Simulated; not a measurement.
# Calculated records

**Lattice dynamics of MgAs2 (built on the sites of a database entry of SrN2)**

It takes space group I4/mmm (No. 139, tetragonal). The conventional cell has a = 3.625 Å, b = 3.625 Å, c = 8.603 Å, α = 90.00°, β = 90.00°, γ = 90.00°. Nearest to Mg lie 10 As at 2.85 to 3.04 Å. Nearest to As lie 1 As at 2.51 Å and 5 Mg at 2.85 to 3.04 Å. Farther neighbours are not listed.

| Property | Result |
| --- | --- |
| method | DFT PBE+D3(BJ), scalar-relativistic, plane waves, PAW |
| program | unnamed code |
| settings of one run | cutoff 420 eV, 16×16×16 k-mesh, 4×4×4 q-mesh, Methfessel-Paxton occupations, smearing width 0.2 eV |
| cost | 5 runs, 34 min in all on 8 threads of AMD EPYC 9R14 (Zen 4), shared host (the runs of this entry) |
| notes | The structure was built from a prototype and need not be the compound’s stable phase. The program’s warnings: phonon interpolation lacks quadrupole term and vibrations at or below zero. With no gap, or one that is small against the smearing, the frequencies hang on the k mesh and the smearing, most of all near Kohn anomalies. In the phonons the program treats the change of the C6 weights of the dispersion term with coordination only in part. The starting cell was built on a prototype and not taken from a measurement, so the phase need not exist. These are harmonic frequencies at zero temperature: anharmonic shifts, linewidths and thermal expansion are left out. |
| space group after relaxation (within 0.01 Å) | I4/mmm |
| volume per atom | 18.8 Å³ |
| electronic character | no gap on this mesh |
| highest optical mode at the zone centre (no LO-TO term) | 222 cm⁻¹ |
| lowest optical zone-centre mode | 90.2 cm⁻¹ |
| lowest mode on the q mesh (acoustic modes at Γ apart) | -66.3 cm⁻¹ |
| highest frequency on the path or at a solved wavevector | 252 cm⁻¹ |
| imaginary modes on the 4×4×4 q mesh | yes |

Modes are clearly imaginary (beyond 10i cm⁻¹) at 7 of the 13 irreducible wavevectors, most at q = (0, 0, -0.5) (66.3i cm⁻¹), so this structure is not a minimum of the energy. The optical modes at Γ span 90 to 222 cm⁻¹.

[Hosts, paths, dates, database ids (printed as entryN), source tags and the programs' standing remarks are cut or masked in the printed files.]
